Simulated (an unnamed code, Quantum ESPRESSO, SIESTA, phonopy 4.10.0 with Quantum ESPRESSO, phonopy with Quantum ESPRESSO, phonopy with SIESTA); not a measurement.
**NaBeBr3 (Pm-3m): what a setting does to phonons from forces**

Wanted: convergence of finite-displacement phonons of NaBeBr3 (Pm-3m).

Method: DFT LDA, plane waves, GBRV ultrasoft pseudopotentials (first level), in Quantum ESPRESSO 7.5.

The structure was built from a prototype and need not be the compound's stable phase.

## (1) The starting structure

The structure is cubic, space group Pm-3m (No. 221). The conventional cell has a = 4.724 Å, b = 4.724 Å, c = 4.724 Å, α = 90.00°, β = 90.00°, γ = 90.00°. Nearest to Na lie 12 Br at 3.34 Å. Be has 6 Br at 2.36 Å nearest. Br has 2 Be at 2.36 Å and 4 Na at 3.34 Å nearest. Farther neighbours and most contacts between anions are not listed.

## (2) A probe with smearing

A cheap run with smearing and empty bands tells whether the crystal has a gap, which sets the smearing width and the k meshes later on.

This step: DFT LDA, scalar-relativistic, plane waves, PAW; PAW set soft_1 (unnamed code).

input.yaml reads:

```yaml
crystal:
  lattice:
    - [4.7236, 0.0, 0.0]
    - [0.0, 4.7236, 0.0]
    - [0.0, 0.0, 4.7236]
  atoms:
    - { symbol: Na, position: [0.0, 0.0, 0.0] }
    - { symbol: Be, position: [0.5, 0.5, 0.5] }
    - { symbol: Br, position: [0.5, 0.5, 0.0] }
    - { symbol: Br, position: [0.5, 0.0, 0.5] }
    - { symbol: Br, position: [0.0, 0.5, 0.5] }
kpoints:
  mp_grid: { grid: [4, 4, 4] }
hamiltonian:
  xc: lda
  pseudopotentials: { kind: paw, paw: { folder: soft_1 }, xc_functional: pbe }
scf:
  occupations: { method: gaussian, width: 0.1 }
output:
  forces: true
  stress: true
  eigenvalues: true
```

The run is started by

```bash
> dft run input.yaml --threads 4 --pin off --max-ram 9216MiB --backend cpu --events-out ev --progress --plain --runs-dir out
```

Numbers of over 12 decimals in the logs are rounded to 6 here.

What it wrote:

```text
Engine: dft, x86_64-unknown-linux-gnu
Pseudopotentials: kind: paw
Pseudopotential: Na, paw, valence charge 9, recommended cutoff 420 eV (normal), soft_1/Na.paw
Pseudopotential: Be, paw, valence charge 2, recommended cutoff 420 eV (normal), soft_1/Be.paw
Pseudopotential: Br, paw, valence charge 7, recommended cutoff 420 eV (normal), soft_1/Br.paw
Functional definition: SPW92
  exchange = slater_x
  correlation = pw_c
Crystal: 5 atoms, lattice volume = 105.395 Å³
Basis set: ecut = 420 eV, 2103 PW (Γ)
Bands: 21, of which v1, the nominal top of the filled ones, is band 16 counted from 1 (15 counted from 0)
Symmetry: 48 space group operations
Space group: Pm-3m (ITA 221), of the structure as read, at distance tolerance 4.7e-5 Å
k-points: 10 of 64
Non-local potential: Na, projectors of the file, l = 0: 3, l = 1: 2, l = 2: 1
Non-local potential: Be, projectors of the file, l = 0: 2, l = 1: 2, l = 2: 1
[...]
--- Forces (eV/Å), atoms counted from 1 ---
  atom   1  Na    -0.00000000     0.00000000     0.00000000
  atom   2  Be     0.00000000     0.00000000     0.00000000
  atom   3  Br     0.00000000    -0.00000000    -0.00000000
  atom   4  Br    -0.00000000    -0.00000000    -0.00000000
  atom   5  Br     0.00000000    -0.00000000     0.00000000
  max |Σ_I F_I| component: 2.99e-30 eV/Å
--- Stress (GPa, compression-positive) ---
        2.826298       0.000000       0.000000
       -0.000000       2.826298      -0.000000
        0.000000       0.000000       2.826298
  P = ⅓ Tr σ = 2.8263 GPa (28.263 kbar)
--- Band table (eV; the first three rows and the last of 10) ---
  k-point 0: bands = [... 12 lower, 3.2131, 3.6826, 3.6826, 3.6826, 5.5829, 7.8446, 10.9294, 10.9294, ... 1 higher]
  k-point 1: bands = [... 12 lower, 2.8318, 2.9376, 3.5410, 3.5410, 6.4707, 9.0060, 10.9507, 11.5428, ... 1 higher]
  k-point 2: bands = [... 12 lower, 2.3302, 2.6937, 3.5237, 3.5237, 8.7447, 8.7665, 10.3220, 11.5557, ... 1 higher]
  k-point 9: bands = [... 12 lower, 3.4974, 4.6507, 4.6507, 4.6507, 7.6601, 8.4301, 8.4301, 8.4301, ... 1 higher]
[key lines of the parts left out:]
SCF converged after 7 iterations
Free energy (F): -9640.856055 eV
Fermi energy:    5.124498 eV
```

Run time: 0.73 s. Hardware: 4 threads of Intel Xeon at 2.60GHz (Ice Lake), shared host; peak memory 0.38 GiB.

Worked out from the results:

```yaml
pressure: 2.826 GPa
gap_on_the_k_mesh: 0.9323 eV
volume_per_atom: 21.08 Å³
```

A gap of 0.93 eV opens on this mesh, so the crystal is taken as an insulator; the start stands at 2.8 GPa.

## (3) The level's own cell, Quantum ESPRESSO LDA

A level has its own equilibrium cell, which is sought here; levels that aren't relaxed below take the first one's cell. Plane waves with GBRV ultrasoft potentials: the basis doesn't move with the atoms and converges with the cutoff.

This step: DFT LDA, plane waves, GBRV ultrasoft pseudopotentials (Quantum ESPRESSO 7.5).

relax.py reads:

```python
import os
import numpy as np
from ase.io import read, write
from ase.calculators.espresso import Espresso, EspressoProfile
from ase.constraints import FixSymmetry
from ase.optimize import BFGS
from ase.filters import FrechetCellFilter

def calculator(label):
    return Espresso(profile=EspressoProfile(command='mpirun -n 4 pw.x -nk 4', pseudo_dir=os.path.abspath('pseudo')), directory=label,
                    pseudopotentials={'Na': 'Na.upf', 'Be': 'Be.upf', 'Br': 'Br.upf'}, kpts=(6, 6, 6),
                    input_data=dict(ecutwfc=61.0, ecutrho=366.0, occupations='smearing', smearing='gaussian', degauss=0.002, conv_thr=1e-10,
                                    mixing_beta=0.7, electron_maxstep=200, tprnfor=True, tstress=True))

atoms = read('POSCAR')
atoms.set_constraint(FixSymmetry(atoms, symprec=1e-3))
atoms.calc = calculator('relax')
opt = BFGS(FrechetCellFilter(atoms), trajectory='relax.traj')
if not opt.run(fmax=0.002, steps=80):
    raise RuntimeError('relaxation not converged')
print('cell', atoms.cell.cellpar().round(4), 'volume per atom', round(atoms.get_volume() / len(atoms), 4))
```

POSCAR reads:

```
Na Be Br
 1.0000000000000000
     4.7236000000000002    0.0000000000000000    0.0000000000000000
     0.0000000000000000    4.7236000000000002    0.0000000000000000
     0.0000000000000000    0.0000000000000000    4.7236000000000002
 Na  Be  Br 
   1   1   3
Direct
  0.0000000000000000  0.0000000000000000  0.0000000000000000
  0.5000000000000000  0.5000000000000000  0.5000000000000000
  0.5000000000000000  0.5000000000000000  0.0000000000000000
  0.5000000000000000  0.0000000000000000  0.5000000000000000
  0.0000000000000000  0.5000000000000000  0.5000000000000000
```

The run is started by

```bash
> python relax.py
```

What it wrote:

```text
[clock times left out]
Step          Energy          fmax
BFGS:    0    -3580.026038        0.378174
BFGS:    1    -3580.032010        0.356160
BFGS:    2    -3580.081687        0.022652
BFGS:    3    -3580.081945        0.001479
cell [ 4.8178  4.8178  4.8178 90.     90.     90.    ] volume per atom 22.3656
```

Step by step:

```csv
step,energy less that of the first step (eV),volume (Å³)
1,0.0000,105.39
2,-0.0060,105.74
3,-0.0556,111.43
4,-0.0559,111.83
```

```csv
"conventional cell, symmetrised",before,after,change
a (Å),4.724,4.818,+2.0 %
b (Å),4.724,4.818,+2.0 %
c (Å),4.724,4.818,+2.0 %
volume (Å³/atom),21.08,22.37,+6.1 %
```

The relaxed structure:

```
CELL_PARAMETERS angstrom
4.81781 0.00000 0.00000
0.00000 4.81781 0.00000
0.00000 0.00000 4.81781
ATOMIC_POSITIONS crystal
Na 0.00000 0.00000 0.00000
Be 0.50000 0.50000 0.50000
Br 0.50000 0.50000 0.00000
Br 0.50000 0.00000 0.50000
Br 0.00000 0.50000 0.50000
```

Numbers from this step:

```
volume per atom : 22.37 Å³
```

The cutoff is raised for this step, since the stress converges more slowly than the forces and a low one would shrink the cell.

## (4) Displaced cells, Quantum ESPRESSO LDA (own cell)

At the zone centre all cells move alike, so single atoms of the unit cell are moved, by 0.02 Å along the few directions that symmetry leaves unlike. A plane-wave run of another program serves as the yardstick of the series.

forces.py reads:

```python
import os
import numpy as np
from ase.io import read, write
from ase.calculators.espresso import Espresso, EspressoProfile
from glob import glob

def calculator(label):
    return Espresso(profile=EspressoProfile(command='mpirun -n 4 pw.x -nk 4', pseudo_dir=os.path.abspath('pseudo')), directory=label,
                    pseudopotentials={'Na': 'Na.upf', 'Be': 'Be.upf', 'Br': 'Br.upf'}, kpts=(6, 6, 6),
                    input_data=dict(ecutwfc=45.0, ecutrho=270.0, occupations='smearing', smearing='gaussian', degauss=0.002, conv_thr=1e-10,
                                    mixing_beta=0.7, electron_maxstep=200, tprnfor=True, tstress=False))

forces = []
for name in sorted(glob('POSCAR-*')):
    atoms = read(name, format='vasp')
    atoms.calc = calculator(name.replace('POSCAR', 'disp'))
    forces.append(atoms.get_forces())
    print(name, 'energy', round(atoms.get_potential_energy(), 6), 'eV  largest force', round(float(abs(forces[-1]).max()), 5), 'eV/A', flush=True)
np.save('forces.npy', np.array(forces))
```

POSCAR reads:

```
Na Be Br
 1.0000000000000000
     4.8178136000000009    0.0000000000000000    0.0000000000000000
     0.0000000000000000    4.8178136000000009    0.0000000000000000
     0.0000000000000000    0.0000000000000000    4.8178136000000009
 Na  Be  Br 
   1   1   3
Direct
  0.0000000000000000  0.0000000000000000  0.0000000000000000
  0.5000000000000000  0.5000000000000000  0.5000000000000000
  0.5000000000000000  0.5000000000000000  0.0000000000000000
  0.5000000000000000  0.0000000000000000  0.5000000000000000
  0.0000000000000000  0.5000000000000000  0.5000000000000000
```

displace.py reads:

```python
import phonopy
from phonopy.interface.calculator import read_crystal_structure, write_supercells_with_displacements

cell, info = read_crystal_structure('POSCAR', interface_mode='vasp')
ph = phonopy.Phonopy(cell, supercell_matrix=[1, 1, 1], primitive_matrix='P')
ph.generate_displacements(distance=0.02)
write_supercells_with_displacements('vasp', ph.supercell, ph.supercells_with_displacements)
ph.save('phonopy_disp.yaml')
print(len(ph.supercells_with_displacements), 'displaced supercells of', len(ph.supercell), 'atoms')
```

The run is started by

```bash
> python displace.py
> python forces.py
```

What it wrote:

```text
POSCAR-001 energy -3580.07854 eV  largest force 0.00427 eV/A
POSCAR-002 energy -3580.078987 eV  largest force 0.04458 eV/A
POSCAR-003 energy -3580.078091 eV  largest force 0.04116 eV/A
```

The largest force components lie between 0.0043 and 0.045 eV/Å; forces this small want a tight SCF. The forces are taken at 45 Ry, well under the cutoff of the relaxation, so they carry a larger basis error.

## (5) Force constants by phonopy, Quantum ESPRESSO LDA (own cell)

Forces over shifts give the constants, symmetry fills in the rest, and the drift of the forces is removed so that the acoustic modes vanish at Γ.

phonons.py reads:

```python
import numpy as np
import phonopy

ph = phonopy.load('phonopy_disp.yaml', produce_fc=False, is_nac=False)
f = np.load('forces.npy')
ph.forces = f - f.mean(axis=1, keepdims=True)
ph.produce_force_constants()
ph.symmetrize_force_constants()
ph.run_qpoints([[0, 0, 0]])
print('THz', np.round(ph.qpoints.frequencies[0], 3))
ph.set_irreps([0, 0, 0], degeneracy_tolerance=0.05)
ph.show_irreps()
```

The run is started by

```bash
> python phonons.py
```

What it wrote:

```text
THz [-7.953 -7.953 -7.953 -1.579 -1.579 -1.579 -0.    -0.     0.     1.023
  1.023  1.023  3.999  3.999  3.999]

-------------------------------
  Irreducible representations
-------------------------------
q-point: [0. 0. 0.]
Point group: m-3m
Point group at q-point: m-3m

Original rotation matrices:

     1         2         3         4         5         6
 --------  --------  --------  --------  --------  --------
  1  0  0  -1  0  0   0 -1  0   0  1  0  -1  0  0   1  0  0
  0  1  0   0 -1  0   1  0  0  -1  0  0   0 -1  0   0  1  0
  0  0  1   0  0 -1   0  0  1   0  0 -1   0  0  1   0  0 -1

     7         8         9        10        11        12
 --------  --------  --------  --------  --------  --------
  0  1  0   0 -1  0   1  0  0  -1  0  0   0 -1  0   0  1  0
 -1  0  0   1  0  0   0 -1  0   0  1  0  -1  0  0   1  0  0
  0  0  1   0  0 -1   0  0 -1   0  0  1   0  0 -1   0  0  1

    13        14        15        16        17        18
 --------  --------  --------  --------  --------  --------
 -1  0  0   1  0  0   0  1  0   0 -1  0   0  0  1   0  0 -1
  0  1  0   0 -1  0   1  0  0  -1  0  0   1  0  0  -1  0  0
  0  0 -1   0  0  1   0  0 -1   0  0  1   0  1  0   0 -1  0

    19        20        21        22        23        24
 --------  --------  --------  --------  --------  --------
  0  0  1   0  0 -1   0  0  1   0  0 -1   0  0  1   0  0 -1
  0 -1  0   0  1  0  -1  0  0   1  0  0   0  1  0   0 -1  0
  1  0  0  -1  0  0   0 -1  0   0  1  0  -1  0  0   1  0  0

    25        26        27        28        29        30
 --------  --------  --------  --------  --------  --------
  0  0 -1   0  0  1   0  0 -1   0  0  1   0  0 -1   0  0  1
  1  0  0  -1  0  0   0 -1  0   0  1  0  -1  0  0   1  0  0
  0 -1  0   0  1  0  -1  0  0   1  0  0   0  1  0   0 -1  0

    31        32        33        34        35        36
 --------  --------  --------  --------  --------  --------
  0  0 -1   0  0  1   0  1  0   0 -1  0   1  0  0  -1  0  0
[...]
37        38        39        40        41        42
 --------  --------  --------  --------  --------  --------
[...]
43        44        45        46        47        48
 --------  --------  --------  --------  --------  --------
[...]
Transformation matrix:

 1.000  0.000  0.000
 0.000  1.000  0.000
 0.000  0.000  1.000

Rotation matrices after transformation matrix:

     E         i        C4        S4       C4^2       sgh
 --------  --------  --------  --------  --------  --------
[...]
C4        S4       C4^2       sgh       C2        sgd
 --------  --------  --------  --------  --------  --------
[...]
C4^2       sgh       C2        sgd       C3        S6
 --------  --------  --------  --------  --------  --------
[...]
C2        sgd       C3        S6        C4        S4
 --------  --------  --------  --------  --------  --------
[...]
C3        S6        C2        sgd       C3        S6
 --------  --------  --------  --------  --------  --------
[...]
C4        S4        C3        S6        C4        S4
 --------  --------  --------  --------  --------  --------
[...]
0  1  0   0 -1  0   0  0  1   0  0 -1   0  0  1   0  0 -1
  1  0  0  -1  0  0   1  0  0  -1  0  0   0 -1  0   0  1  0

    C3        S6        C2        sgd       C3        S6
 --------  --------  --------  --------  --------  --------
  0 -1  0   0  1  0  -1  0  0   1  0  0   0 -1  0   0  1  0
  0  0  1   0  0 -1   0  0  1   0  0 -1   0  0 -1   0  0  1
 -1  0  0   1  0  0   0  1  0   0 -1  0   1  0  0  -1  0  0

    C2        sgd       C3        S6        C4        S4
 --------  --------  --------  --------  --------  --------
 -1  0  0   1  0  0   0  1  0   0 -1  0   1  0  0  -1  0  0
  0  0 -1   0  0  1   0  0 -1   0  0  1   0  0 -1   0  0  1
  0 -1  0   0  1  0  -1  0  0   1  0  0   0  1  0   0 -1  0

Character table:

  1 (  -7.953): T1u
    ( 3,   0.0) ( 3, 180.0) ( 1,   0.0) ( 1, 180.0) ( 1, 180.0) ( 1,   0.0)
    ( 1,   0.0) ( 1, 180.0) ( 1, 180.0) ( 1,   0.0) ( 1, 180.0) ( 1,   0.0)
    ( 1, 180.0) ( 1,   0.0) ( 1, 180.0) ( 1,   0.0) ( 0,   0.0) ( 0,   0.0)
    ( 1, 180.0) ( 1,   0.0) ( 0,   0.0) ( 0,   0.0) ( 1,   0.0) ( 1, 180.0)
    ( 0,   0.0) ( 0,   0.0) ( 1, 180.0) ( 1,   0.0) ( 0,   0.0) ( 0,   0.0)
    ( 1,   0.0) ( 1, 180.0) ( 0,   0.0) ( 0,   0.0) ( 1,   0.0) ( 1, 180.0)
    ( 0,   0.0) ( 0,   0.0) ( 1, 180.0) ( 1,   0.0) ( 0,   0.0) ( 0,   0.0)
    ( 1, 180.0) ( 1,   0.0) ( 0,   0.0) ( 0,   0.0) ( 1,   0.0) ( 1, 180.0)

  4 (  -1.579): T1u
    ( 3,   0.0) ( 3, 180.0) ( 1,   0.0) ( 1, 180.0) ( 1, 180.0) ( 1,   0.0)
    ( 1,   0.0) ( 1, 180.0) ( 1, 180.0) ( 1,   0.0) ( 1, 180.0) ( 1,   0.0)
    ( 1, 180.0) ( 1,   0.0) ( 1, 180.0) ( 1,   0.0) ( 0,   0.0) ( 0,   0.0)
    ( 1, 180.0) ( 1,   0.0) ( 0,   0.0) ( 0,   0.0) ( 1,   0.0) ( 1, 180.0)
    ( 0,   0.0) ( 0,   0.0) ( 1, 180.0) ( 1,   0.0) ( 0,   0.0) ( 0,   0.0)
    ( 1,   0.0) ( 1, 180.0) ( 0,   0.0) ( 0,   0.0) ( 1,   0.0) ( 1, 180.0)
    ( 0,   0.0) ( 0,   0.0) ( 1, 180.0) ( 1,   0.0) ( 0,   0.0) ( 0,   0.0)
    ( 1, 180.0) ( 1,   0.0) ( 0,   0.0) ( 0,   0.0) ( 1,   0.0) ( 1, 180.0)

  7 (  -0.000): T1u
[...]
10 (   1.023): T2u
[...]
13 (   3.999): T1u
    ( 3,   0.0) ( 3, 180.0) ( 1,   0.0) ( 1, 180.0) ( 1, 180.0) ( 1,   0.0)
    ( 1,   0.0) ( 1, 180.0) ( 1, 180.0) ( 1,   0.0) ( 1, 180.0) ( 1,   0.0)
    ( 1, 180.0) ( 1,   0.0) ( 1, 180.0) ( 1,   0.0) ( 0,   0.0) ( 0,   0.0)
    ( 1, 180.0) ( 1,   0.0) ( 0,   0.0) ( 0,   0.0) ( 1,   0.0) ( 1, 180.0)
    ( 0,   0.0) ( 0,   0.0) ( 1, 180.0) ( 1,   0.0) ( 0,   0.0) ( 0,   0.0)
    ( 1,   0.0) ( 1, 180.0) ( 0,   0.0) ( 0,   0.0) ( 1,   0.0) ( 1, 180.0)
    ( 0,   0.0) ( 0,   0.0) ( 1, 180.0) ( 1,   0.0) ( 0,   0.0) ( 0,   0.0)
    ( 1, 180.0) ( 1,   0.0) ( 0,   0.0) ( 0,   0.0) ( 1,   0.0) ( 1, 180.0)
```

Worked out from the results:

```
highest optical zone-centre mode (no LO-TO term) : 133.4 cm⁻¹
lowest optical zone-centre mode                  : -265.3 cm⁻¹
```

No LO-TO term; unit eigenvectors of the mass-weighted matrix. Modes at Γ, with each element's share of the kinetic energy (negative means imaginary):

```csv
mode,frequency (cm⁻¹),symmetry,Na %,Be %,Br %
1,-265.3,T1u,0,96,4
2,-265.3,T1u,0,96,4
3,-265.3,T1u,0,96,4
4,-52.7,T1u,91,1,8
5,-52.7,T1u,91,1,8
6,-52.7,T1u,91,1,8
7,0.0,T1u,8,3,88
8,0.0,T1u,8,3,88
9,0.0,T1u,8,3,88
10,34.1,T2u,0,0,100
11,34.1,T2u,0,0,100
12,34.1,T2u,0,0,100
13,133.4,T1u,0,0,99
14,133.4,T1u,0,0,99
15,133.4,T1u,0,0,99
```

Displacements in mode 1 (-265.3 cm⁻¹), the largest set to 1:
```
Na1  0.00  0.02  0.02
Be2  0.00  0.95  1.00
Br3  0.00 -0.03 -0.06
Br4  0.00 -0.05 -0.03
Br5  0.00 -0.03 -0.03
```

Displacements in mode 13 (133.4 cm⁻¹), the largest set to 1:
```
Na1  0.00 -0.05 -0.13
Be2  0.00  0.09  0.24
Br3  0.00 -0.19  1.00
Br4  0.00  0.39 -0.50
Br5  0.00 -0.19 -0.50
```

The lowest optical mode at Γ is imaginary, 265i cm⁻¹.

## (6) Displaced cells, basis TZP

Each added shell lets the density follow the moving atom better, at a higher cost. Strictly confined atomic orbitals (TZP) keep the basis small; forces then carry an error of the basis and a ripple from the real-space grid.

This step: DFT LDA, numerical atomic orbitals (TZP), PseudoDojo norm-conserving pseudopotentials converted to PSML (SIESTA 5.4.2).

forces.py reads:

```python
import os
import numpy as np
from ase.io import read, write
from ase.units import Rydberg
from ase.calculators.siesta import Siesta
from ase.calculators.siesta.parameters import Species
from glob import glob

def calculator(label):
    return Siesta(label='siesta', directory=label, command='mpirun -n 4 siesta < PREFIX.fdf > PREFIX.out', xc='PW92', basis_set='TZP',
                  energy_shift=0.005 * Rydberg, mesh_cutoff=800 * Rydberg, spin='non-polarized', pseudo_path=os.path.abspath('pseudo'), symlink_pseudos=True,
                  species=[Species(symbol=e, basis_set='TZP', pseudopotential=e + '.psml') for e in ['Na', 'Be', 'Br']],
                  fdf_arguments={'kgrid.MonkhorstPack': ['6 0 0 0.0', '0 6 0 0.0', '0 0 6 0.0'], 'SCF.DM.Tolerance': 1e-6, 'MaxSCFIterations': 200, 'SCF.MustConverge': True,
                                 'ElectronicTemperature': '0.01 eV', 'SCF.Mixer.Weight': 0.2, 'SCF.Mixer.History': 8, 'Diag.ParallelOverK': True, 'PAO.Polarization.NonPerturbative': True,
                                 'Grid.CellSampling': ['0.5 0.5 0.0', '0.5 0.0 0.5', '0.0 0.5 0.5']})

forces = []
for name in sorted(glob('POSCAR-*')):
    atoms = read(name, format='vasp')
    atoms.calc = calculator(name.replace('POSCAR', 'disp'))
    forces.append(atoms.get_forces())
    print(name, 'energy', round(atoms.get_potential_energy(), 6), 'eV  largest force', round(float(abs(forces[-1]).max()), 5), 'eV/A', flush=True)
np.save('forces.npy', np.array(forces))
```

POSCAR is that of step 4.

displace.py is that of step 4.

The run is started by

```bash
> python displace.py
> python forces.py
```

What it wrote:

```text
POSCAR-001 energy -2908.917605 eV  largest force 0.00838 eV/A
POSCAR-002 energy -2908.917901 eV  largest force 0.03772 eV/A
POSCAR-003 energy -2908.917182 eV  largest force 0.0372 eV/A
```

The largest force components lie between 0.0084 and 0.038 eV/Å.

(Continued in part 2 of 3.)

[Host names and launcher messages were left out of these logs when they were recorded.]

[Logs are printed without paths, hosts, clocks, repeated set-up lines and the standing remarks that a program may print on its own settings, such as how far it seeks lower states.]

[Hosts, paths, dates, database ids (printed as entryN), source tags and the programs' standing remarks are cut or masked in the printed files.]
